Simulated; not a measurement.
## Simulated STM of TiSi2N4, 2 layers, AA'

Wanted: filled- and empty-state images of TiSi2N4, 2 layers, AA'.

Main program and level: unnamed code; plane-wave DFT, r2SCAN-D4, built-in PAW, in the first sound run; inputs show where later runs differ.

**1. Starting point**

The cell holds 14 atoms: 8 N, 4 Si and 2 Ti. Cell: a = 2.920 Å, b = 2.920 Å, c = 65.585 Å, α = 90.0°, β = 90.0°, γ = 120.0°. Vacuum lies along c.

Coordinates:

```xyz
14
Lattice="2.9200 0.0000 0.0000 -1.4600 2.5288 0.0000 0.0000 0.0000 65.5851" Properties=species:S:1:pos:R:3
N     0.0000    0.0000   24.1500
Si    0.0000    1.6859   24.6194
N     0.0000    1.6859   26.3694
Ti    0.0000    0.0000   27.6713
N     0.0000    1.6859   28.9731
Si    0.0000    1.6859   30.7231
N     0.0000    0.0000   31.1925
N     0.0000    1.6859   34.3925
Si    0.0000    0.0000   34.8620
N     0.0000    0.0000   36.6120
Ti    0.0000    1.6859   37.9138
N     0.0000    0.0000   39.2156
Si    0.0000    0.0000   40.9656
N     0.0000    1.6859   41.4351
```

**2. Relaxing the slab**

The starting cell is a guess, so the in-plane lattice and the atoms are relaxed first, with the slab cut off from its images along the normal.

File input.yaml:

```yaml
crystal:
  lattice:
    - [2.92, 0.0, 0.0]
    - [-1.46, 2.5287941791, 0.0]
    - [0.0, 0.0, 65.5850572915]
  atoms:
    - { symbol: "N", position: [0.0, 0.0, 0.3682241199] }
    - { symbol: Si, position: [0.3333333333, 0.6666666667, 0.3753817302] }
    - { symbol: "N", position: [0.3333333333, 0.6666666667, 0.4020646374] }
    - { symbol: Ti, position: [0.0, 0.0, 0.4219141595] }
    - { symbol: "N", position: [0.3333333333, 0.6666666667, 0.4417636816] }
    - { symbol: Si, position: [0.3333333333, 0.6666666667, 0.4684465888] }
    - { symbol: "N", position: [0.0, 0.0, 0.4756041991] }
    - { symbol: "N", position: [0.3333333333, 0.6666666667, 0.5243958009] }
    - { symbol: Si, position: [0.0, 0.0, 0.5315534112] }
    - { symbol: "N", position: [0.0, 0.0, 0.5582363184] }
    - { symbol: Ti, position: [0.3333333333, 0.6666666667, 0.5780858405] }
    - { symbol: "N", position: [0.0, 0.0, 0.5979353626] }
    - { symbol: Si, position: [0.0, 0.0, 0.6246182698] }
    - { symbol: "N", position: [0.3333333333, 0.6666666667, 0.6317758801] }
  periodic: [true, true, false]
kpoints:
  mp_grid: { grid: [11, 11, 1] }
hamiltonian:
  xc: r2scan
  dispersion: d4
scf:
  occupations: { method: fermi_dirac, width: 0.05 }
  convergence: { dr2_threshold: 1.0e-09 }
relax:
  f_tol: 0.015
  max_steps: 90
  cell: {}
output:
  write_potential: true
  write_density: true
  volumetric_format: npy
```

Started as:

```sh
$ dft run input.yaml --threads 4 --pin off --max-ram 6144MiB --backend cpu --events-out ev --progress --plain --runs-dir out
```

Numbers of over 12 decimals in the logs are rounded to 6 here.

The program printed:

```text
Warning: relax.cell: scf.convergence.dr2_threshold = 1e-9 eV is looser than the 1.88052146768e-10 eV advised for a relaxation that steers and ends on the stress (1e-10 eV for each atom of the cell: 14, times the square of relax.cell.stress_2d_tol = 0.05 N/m over 27.3 Å (the atoms' height at the walk's start and 5 Å past either face), 1.833e-2 GPa, over a crystal's default 0.05). What an SCF threshold leaves in a stress goes as its square root, and in the free energy as the threshold itself, and one threshold admits the most on a small cell: [figures from the program's tests cut] Set scf.convergence.dr2_threshold to 1.88052146768e-10 eV or tighter. [rest of the remark cut]
Engine: dft, aarch64-unknown-linux-gnu
Pseudopotentials: kind: paw
Pseudopotential: N, paw, valence charge 5, recommended cutoff 500 eV (meta_gga), N.paw
Pseudopotential: Si, paw, valence charge 4, recommended cutoff 500 eV (meta_gga), Si.paw
Pseudopotential: Ti, paw, valence charge 12, recommended cutoff 500 eV (meta_gga), Ti.paw
Functional definition: r2SCAN
  parameter k0 = 0.174
  parameter k1 = 0.065
  parameter a1 = 4.9479
  exchange = r2scan_x(k0 = k0, k1 = k1, a1 = a1)
  correlation = r2scan_c
Crystal: 14 atoms, lattice volume = 484.285 Å³
Basis set: ecut = 500 eV, 12371 PW (Γ), exchange–correlation on 96×96×1920 points (64 copies of the dense FFT grid, shifted against one another)
Bands: 54, of which v1, the nominal top of the filled ones, is band 40 counted from 1 (39 counted from 0)
Symmetry: 12 space group operations
Space group: P-3m1 (ITA 164), of the structure as read, at distance tolerance 7.9e-5 Å
k-points: 16 of 121
Non-local potential: N, projectors of the file, l = 0: 2, l = 1: 2, l = 2: 1
Non-local potential: Si, projectors of the file, l = 0: 2, l = 1: 2, l = 2: 2
Non-local potential: Ti, projectors of the file, l = 0: 3, l = 1: 2, l = 2: 3, l = 3: 1
PAW form: soft (Blöchl's): semilocal exchange-correlation on the pseudo side does not see the compensation charge
PAW frozen core: N, regenerated for the run's functional (the file was generated under x = pbe(κ = 0.804, μ = 0.219515), c = pbe(β = 0.066725))
PAW frozen core: Si, regenerated for the run's functional (the file was generated under x = pbe(κ = 0.804, μ = 0.219515), c = pbe(β = 0.066725))
PAW frozen core: Ti, regenerated for the run's functional (the file was generated under x = pbe(κ = 0.804, μ = 0.219515), c = pbe(β = 0.066725))
PAW one-centre angular grid: N, 302 points (default); XC on 160 Gauss nodes
PAW one-centre angular grid: Si, 302 points (default); XC on 160 Gauss nodes
PAW one-centre angular grid: Ti, 590 points (default); XC on 160 Gauss nodes
Initial density: superposition of atomic densities (neutral atoms: chi_scale 0, normalization atom), corrected by the library's trained network
Initial wavefunctions: pseudopotential atomic-orbital guess
Functional: x = r2scan, c = r2scan; τ floored in thin density (d = 2e-4 eV/Å³)
SCF iter   1: F=—  HF=-10660.979652 eV  |F-HF|=—  |Δ(HF+E_count)|=         —  Δρ=1.17e-2  dr2=1.21e0  dr2_τ=1.37e0  ethr=1.77e-3  ⟨swp⟩=9.6  Hψ=5810  notcnv=0  defer=61
preconditioner: auto → Resta (q_TF=auto, 2.021 Å⁻¹)  ε∞=2.4  [insulator: Δε(μ)=1.611 eV  Ē_g=11.580 eV  σ=0.050 eV  W_gap=1.00  n_scr=42 (ndim 8)  ℏωp=13.5 eV  f_vac=0.685  D(μ)=0.00/eV (n_scr^D=0)  ε∞_Penn≈2.4  vacuum switching on, ρ_ref=9.7e-3 e/Å³]
SCF iter   2: F=—  HF=-10661.498220 eV  |F-HF|=—  |Δ(HF+E_count)|=   5.19e-1  Δρ=1.64e-2  dr2=2.15e0  dr2_τ=1.55e-1  ethr=1.52e-3  ⟨swp⟩=4.4  Hψ=2289  notcnv=0  defer=94
SCF iter   3: F=—  HF=-10661.244325 eV  |F-HF|=—  |Δ(HF+E_count)|=   2.54e-1  Δρ=4.65e-3  dr2=8.29e-2  dr2_τ=2.56e-3  ethr=1.52e-3  ⟨swp⟩=2.5  Hψ=1202  notcnv=0  defer=94
SCF iter   4: F=—  HF=-10661.264426 eV  |F-HF|=—  |Δ(HF+E_count)|=   2.01e-2  Δρ=2.33e-3  dr2=7.11e-2  dr2_τ=4.50e-3  ethr=1.04e-4  ⟨swp⟩=3.1  Hψ=1921  notcnv=0  defer=86
SCF iter   5: F=—  HF=-10661.257816 eV  |F-HF|=—  |Δ(HF+E_count)|=   6.61e-3  Δρ=1.33e-3  dr2=1.75e-2  dr2_τ=1.12e-3  ethr=8.88e-5  ⟨swp⟩=3.2  Hψ=1384  notcnv=0  defer=76
SCF iter   6: F=—  HF=-10661.256172 eV  |F-HF|=—  |Δ(HF+E_count)|=   1.64e-3  Δρ=7.89e-4  dr2=2.34e-3  dr2_τ=1.94e-4  ethr=2.18e-5  ⟨swp⟩=1.8  Hψ=1143  notcnv=0  defer=76
SCF iter   7: F=—  HF=-10661.256070 eV  |F-HF|=—  |Δ(HF+E_count)|=   1.02e-4  Δρ=2.05e-4  dr2=2.25e-4  dr2_τ=3.54e-5  ethr=2.93e-6  ⟨swp⟩=3.1  Hψ=1711  notcnv=0  defer=76
SCF iter   8: F=—  HF=-10661.256050 eV  |F-HF|=—  |Δ(HF+E_count)|=   2.03e-5  Δρ=5.57e-5  dr2=1.57e-5  dr2_τ=2.92e-6  ethr=2.82e-7  ⟨swp⟩=3.1  Hψ=1716  notcnv=0  defer=76
SCF iter   9: F=—  HF=-10661.256055 eV  |F-HF|=—  |Δ(HF+E_count)|=   5.01e-6  Δρ=1.75e-5  dr2=1.99e-6  dr2_τ=2.39e-7  ethr=1.96e-8  ⟨swp⟩=3.1  Hψ=1823  notcnv=0  defer=76
SCF iter  10: F=—  HF=-10661.255957 eV  |F-HF|=—  |Δ(HF+E_count)|=   9.80e-5  Δρ=7.46e-6  dr2=3.65e-7  dr2_τ=4.37e-8  ethr=2.49e-9  ⟨swp⟩=3.0  Hψ=1633  notcnv=0  defer=76
SCF iter  11: F=—  HF=-10661.255957 eV  |F-HF|=—  |Δ(HF+E_count)|=   3.84e-7  Δρ=2.41e-6  dr2=4.85e-8  dr2_τ=5.07e-9  ethr=4.56e-10  ⟨swp⟩=3.3  Hψ=1721  notcnv=0  defer=76
SCF iter  12: F=—  HF=-10661.255957 eV  |F-HF|=—  |Δ(HF+E_count)|=   7.00e-8  Δρ=1.76e-6  dr2=2.80e-8  dr2_τ=1.35e-9  ethr=6.07e-11  ⟨swp⟩=3.3  Hψ=1927  notcnv=0  defer=76
SCF iter  13: F=—  HF=-10661.255957 eV  |F-HF|=—  |Δ(HF+E_count)|=   2.38e-9  Δρ=7.07e-7  dr2=3.58e-9  dr2_τ=4.41e-10  ethr=3.50e-11  ⟨swp⟩=2.7  Hψ=1284  notcnv=0  defer=76
SCF iter  14: F=-10661.255957 eV  HF=-10661.255957 eV  |F-HF|=1.42e-9  |Δ(HF+E_count)|=  8.73e-10  Δρ=2.57e-7  dr2=4.64e-10  dr2_τ=2.31e-11  ethr=1.25e-12  ⟨swp⟩=11.9  Hψ=6676  notcnv=0
SCF 1 converged in 14 iterations: F = -10661.255957 eV  dr2 = 4.64e-10
  greatest PAW one-centre occupation: 1.000 electrons in one spin orbital (limit 2), on the Ti atom at site 10 (counted from 0), in its partial waves of l = 1
relax step   1: F+E_penalty+E_count = -10661.25595711 eV  Δ(F+E_penalty+E_count) = +0.000e0 eV  max|allowed force component| = 2.667e0 eV/Å  Δτ_max = 0.0000 Å  P = -5.074 N/m  Ω = 484.285 Å³  fix = [c, alpha, beta]  reactions: c -0.000 N/m  (14 SCF iters, accepted)
Crystal: 14 atoms, lattice volume = 488.591 Å³
Basis set: ecut = 500 eV, 12599 PW (Γ), exchange–correlation on 96×96×1920 points (64 copies of the dense FFT grid, shifted against one another)
Initial density: handed on by an earlier stage of this run
Initial wavefunctions: those handed on with the density
iter 1 solved again at ethr=2.51e-3 eV; its pass at ethr=3.10e-3 eV (dr2=2.00e0 eV) is discarded
[...]
relax step   6: F+E_penalty+E_count = -10662.17510385 eV  Δ(F+E_penalty+E_count) = -2.772e-4 eV  max|allowed force component| = 1.904e-2 eV/Å  Δτ_max = 0.0061 Å  P = +0.008 N/m  Ω = 483.155 Å³  energy of the carried Pulay correction = +1.270e-4 eV  fix = [c, alpha, beta]  reactions: c +0.000 N/m  (9 SCF iters, accepted)
[...]
relax step   7: F+E_penalty+E_count = -10662.17512979 eV  Δ(F+E_penalty+E_count) = -2.594e-5 eV  max|allowed force component| = 5.551e-3 eV/Å  Δτ_max = 0.0062 Å  P = +0.001 N/m  Ω = 483.168 Å³  energy of the carried Pulay correction = +1.255e-4 eV  fix = [c, alpha, beta]  reactions: c +0.000 N/m  (9 SCF iters, accepted)
Initial wavefunctions: pseudopotential atomic-orbital guess (no wavefunctions were taken with the density)
iter 1 solved again at ethr=3.87e-7 eV; its pass at ethr=3.10e-3 eV (dr2=3.10e-4 eV) is discarded
SCF iter   1: F=—  HF=-10662.175119 eV  |F-HF|=—  |Δ(HF+E_count)|=         —  Δρ=3.65e-6  dr2=1.87e-8  dr2_τ=1.70e-8  ethr=3.87e-7  ⟨swp⟩=6.8  Hψ=10084  notcnv=0
eigensolver tolerance schedule: the retry pair's looser diagonalisation over-reported the residual by 16597.54 of it (diagonalisation noise at an unbounded share of the residual, at the tolerance the schedule requests for it); recorded, not acted on — ethr = c·dr2/N_el stays at c = 1.0e-1
preconditioner: auto → Resta (q_TF=auto, 2.022 Å⁻¹)  ε∞=2.3  [insulator: Δε(μ)=1.756 eV  Ē_g=11.679 eV  σ=0.050 eV  W_gap=1.00  n_scr=42 (ndim 8)  ℏωp=13.5 eV  f_vac=0.698  D(μ)=0.00/eV (n_scr^D=0)  ε∞_Penn≈2.3  vacuum switching on, ρ_ref=9.9e-3 e/Å³]
SCF iter   2: F=—  HF=-10662.175022 eV  |F-HF|=—  |Δ(HF+E_count)|=   9.70e-5  Δρ=1.79e-6  dr2=8.00e-9  dr2_τ=2.29e-9  ethr=2.33e-11  ⟨swp⟩=7.1  Hψ=4029  notcnv=0
SCF iter   3: F=—  HF=-10662.175022 eV  |F-HF|=—  |Δ(HF+E_count)|=  4.06e-10  Δρ=1.22e-6  dr2=2.16e-9  dr2_τ=7.14e-10  ethr=1.00e-11  ⟨swp⟩=2.6  Hψ=1213  notcnv=0
SCF iter   4: F=—  HF=-10662.175022 eV  |F-HF|=—  |Δ(HF+E_count)|=   2.38e-9  Δρ=4.97e-7  dr2=3.63e-9  dr2_τ=1.44e-10  ethr=1.25e-12  ⟨swp⟩=22.0  Hψ=8572  notcnv=0
SCF iter   5: F=-10662.175022 eV  HF=-10662.175022 eV  |F-HF|=5.35e-10  |Δ(HF+E_count)|=  1.09e-10  Δρ=2.00e-7  dr2=5.29e-10  dr2_τ=3.35e-11  ethr=1.25e-12  ⟨swp⟩=9.1  Hψ=6040  notcnv=0
SCF 8 converged in 5 iterations: F = -10662.175022 eV  dr2 = 5.29e-10
relax step   8: F+E_penalty+E_count = -10662.17502217 eV  Δ(F+E_penalty+E_count) = +1.076e-4 eV  max|allowed force component| = 5.557e-3 eV/Å  Δτ_max = 0.0000 Å  P = -0.001 N/m  Ω = 483.168 Å³  fix = [c, alpha, beta]  reactions: c -0.000 N/m  stress off target by 8.41e-4 N/m on what of the cell is left free  SCF on the basis re-selected at this cell (its energy is not comparable with the rows above)  (5 SCF iters)
basis re-selected at this cell: Δ(F+E_penalty+E_count) = +1.076e-4 eV, ΔP = -0.002 N/m vs the last step (what re-selecting the basis moved, of the pressure what is left beyond the Pulay correction that the steps carried, after the strain that the cell walked since its last selection, with what the two solves' SCF thresholds leave and, on support functions, any second-order correction that the steps lacked; it is no m [...]
WARN: The output density's exchange-correlation potential varies sharply where the density is thin. Do not read a vacuum level from v_tot or v_xc, or from such a field of the output density. On a cell that repeats whose density bears no net charge and no dipole along the vacuum's axis use v_es (v_loc + v_h of the components); under efield.dipole_correction with no amplitude use v_es + v_field, which holds any externa [...]
SCF converged after 5 iterations
Free energy (F): -10662.175022 eV
Harris-Foulkes:  -10662.175022 eV  (|F-HF|=5.35e-10)
Internal energy: -10662.175022 eV  (E = F + TS)
E sigma→0 (E₀):  -10662.175022 eV
Entropy (-TS):   -0.000000 eV (-0.000 meV/atom)
Fermi energy:    -6.050893 eV
--- Per-component energies (eV) ---
  E_band       = -1607.094620
  E_kinetic    = 1804.323798
  E_local      = -808450.299262  (includes V_loc(G=0)·N_el)
  E_nonlocal   = 460.294793
  E_hartree    = 403101.045278
  E_xc         = -885.178881
  E_vxc        = -1165.969755  (∫ρ·V_xc dr)
  E_paw        = -5221.680650  (= ΣΔE_a)
  E_vpaw       = -525.221184  (= ΣTr[D̂ρ^β])
  E_aug_tail   = 0.000344  (compensation charges beyond the density's cutoff)
  E_vtau       = 67.674455  (kinetic-family band-sum trace: ∫τ·v_τ [+ j·A + Jᵃ·Aᵃ] dr)
  E_ewald      = 398531.794830
  E_disp       = -1.426110  (pairwise vdW)
  E_core_change = -1.049163  (= ΣΔE_core)
  E_smearing   = -0.000000  (= −TS)
  E_closure    = -0.000000  (closes the sum)
  Σ components = -10662.175022   (vs F -10662.175022, Δ=0.00e0)
--- Forces (eV/Å), atoms counted from 1 ---
  atom   1  N      0.00000000    -0.00000000    -0.00175582
  atom   2  Si     0.00000000     0.00000000     0.00081748
  atom   3  N      0.00000000    -0.00000000    -0.00117504
  atom   4  Ti     0.00000000    -0.00000000     0.00555738
  atom   5  N      0.00000000    -0.00000000    -0.00496130
  atom   6  Si     0.00000000     0.00000000     0.00296002
  atom   7  N      0.00000000    -0.00000000    -0.00282463
  atom   8  N      0.00000000     0.00000000     0.00282463
  atom   9  Si    -0.00000000    -0.00000000    -0.00296002
  atom  10  N     -0.00000000     0.00000000     0.00496130
  atom  11  Ti    -0.00000000     0.00000000    -0.00555738
  atom  12  N      0.00000000     0.00000000     0.00117504
  atom  13  Si     0.00000000    -0.00000000    -0.00081748
  atom  14  N     -0.00000000     0.00000000     0.00175582
  max |Σ_I F_I| component: 9.25e-17 eV/Å
--- 2D stress c σ (N/m, compression-positive) ---
       -0.000841      -0.000000      -0.000000
       -0.000000      -0.000841      -0.000000
       -0.000000      -0.000000      -0.000000
  P = ½ c Tr σ = -0.0008 N/m
--- Band table (eV; the first three rows and the last of 16) ---
  k-point 0: bands = [... 36 lower, -7.3529, -7.3521, -7.3521, -7.1495, -4.0609, -4.0209, -2.1199, -2.1199, ... 10 higher]
  k-point 1: bands = [... 36 lower, -7.5030, -7.5017, -7.3173, -7.1019, -4.1552, -4.1409, -2.2191, -2.1933, ... 10 higher]
  k-point 2: bands = [... 36 lower, -7.8657, -7.8630, -7.4295, -7.2126, -4.5516, -4.5511, -2.2092, -2.1532, ... 10 higher]
  k-point 15: bands = [... 36 lower, -7.6272, -7.5600, -6.9465, -6.8863, -4.7606, -4.7600, -3.0119, -3.0114, ... 10 higher]
  the weakly bound empty levels are not read free of the cell's end (no_gap_told)
--- Relaxed structure (7 steps of the walk, 7 accepted, 1 SCFs on fresh bases) ---
  F+E_penalty+E_count = -10662.17502217 eV   max|allowed force component| = 5.557e-3 eV/Å   (the final SCF, on the basis selected at the relaxed cell)
  cell:  # Å, volume = 483.1682 Å³
    - [2.916631, 0, 0]
    - [-1.458315, 2.525876, 0]
    - [0, 0, 65.5850572915]
  atoms:
    - { symbol: N, position: [1.8944717580941594e-17, -5.088522196306347e-17, 0.374055] }
    - { symbol: Si, position: [0.333333, 0.666667, 0.381653] }
    - { symbol: N, position: [0.333333, 0.666667, 0.408179] }
    - { symbol: Ti, position: [1.61164611908229e-17, -5.0885221963063455e-17, 0.426043] }
    - { symbol: N, position: [0.333333, 0.666667, 0.443908] }
    - { symbol: Si, position: [0.333333, 0.666667, 0.470423] }
    - { symbol: N, position: [1.3154442705666195e-17, -5.0885221963063455e-17, 0.477952] }
    - { symbol: N, position: [0.333333, 0.666667, 0.522048] }
    - { symbol: Si, position: [5.9669000727641126e-18, -5.0885221963063356e-17, 0.529577] }
    - { symbol: N, position: [5.6877379617312275e-18, -5.088522196306335e-17, 0.556092] }
    - { symbol: Ti, position: [0.333333, 0.666667, 0.573957] }
    - { symbol: N, position: [-9.127118600696217e-19, -5.088522196306335e-17, 0.591821] }
    - { symbol: Si, position: [-1.173779571367407e-18, -5.0885221963063356e-17, 0.618347] }
    - { symbol: N, position: [0.333333, 0.666667, 0.625945] }
```

Run time: 2.3 min. Hardware: 4 threads of Arm Neoverse V2, shared host; peak memory 2.4 GiB.

Step by step:

```csv
step,energy less that of the first step (eV),largest force component (eV/Å),volume (Å³)
1,0.0000,2.6673,484.29
2,-0.7809,1.0740,488.59
3,-0.9057,0.1440,483.55
4,-0.9172,0.0743,482.81
5,-0.9189,0.0622,483.35
6,-0.9191,0.0190,483.16
7,-0.9192,0.0056,483.17
8*,-0.9191,0.0056,483.17
```

Relaxation steps marked * repeat the geometry before them on a plane-wave basis chosen anew for their cell, so energy and pressure can jump there.

The run keeps the 12 symmetry operations that it works with, so distortions that break them were not tested.

```csv
cell as run,before,after,change
a (Å),2.920,2.917,-0.1 %
b (Å),2.920,2.917,-0.1 %
```

The atoms that moved most (Å, along periodic axes as changes of fractional coordinates times the final cell, across vacuum about the mean position):

```csv
atom,dx,dy,dz,length
Si2,0.000,0.000,0.411,0.411
Si13,0.000,0.000,-0.411,0.411
N3,0.000,0.000,0.401,0.401
N12,0.000,0.000,-0.401,0.401
N14,0.000,0.000,-0.382,0.382
N1,0.000,0.000,0.382,0.382
Ti11,0.000,0.000,-0.271,0.271
Ti4,0.000,0.000,0.271,0.271
```

Final coordinates:

```xyz
14
Lattice="2.9166 0.0000 0.0000 -1.4583 2.5259 0.0000 0.0000 0.0000 65.5851" Properties=species:S:1:pos:R:3
N     0.0000    0.0000   24.5324
Si    0.0000    1.6839   25.0307
N     0.0000    1.6839   26.7704
Ti    0.0000    0.0000   27.9421
N     0.0000    1.6839   29.1137
Si    0.0000    1.6839   30.8527
N     0.0000    0.0000   31.3465
N     0.0000    1.6839   34.2386
Si    0.0000    0.0000   34.7324
N     0.0000    0.0000   36.4714
Ti    0.0000    1.6839   37.6430
N     0.0000    0.0000   38.8146
Si    0.0000    0.0000   40.5543
N     0.0000    1.6839   41.0527
```

The lattice constant a goes from 2.920 to 2.917 Å.

(Part 1 of 3 ends here.)

[Logs are printed without paths, hosts, clocks, repeated set-up lines and the standing remarks that a program may print on its own settings, such as how far it seeks lower states.]

[Hosts, paths, dates, database ids (printed as entryN), source tags and the programs' standing remarks are cut or masked in the printed files.]
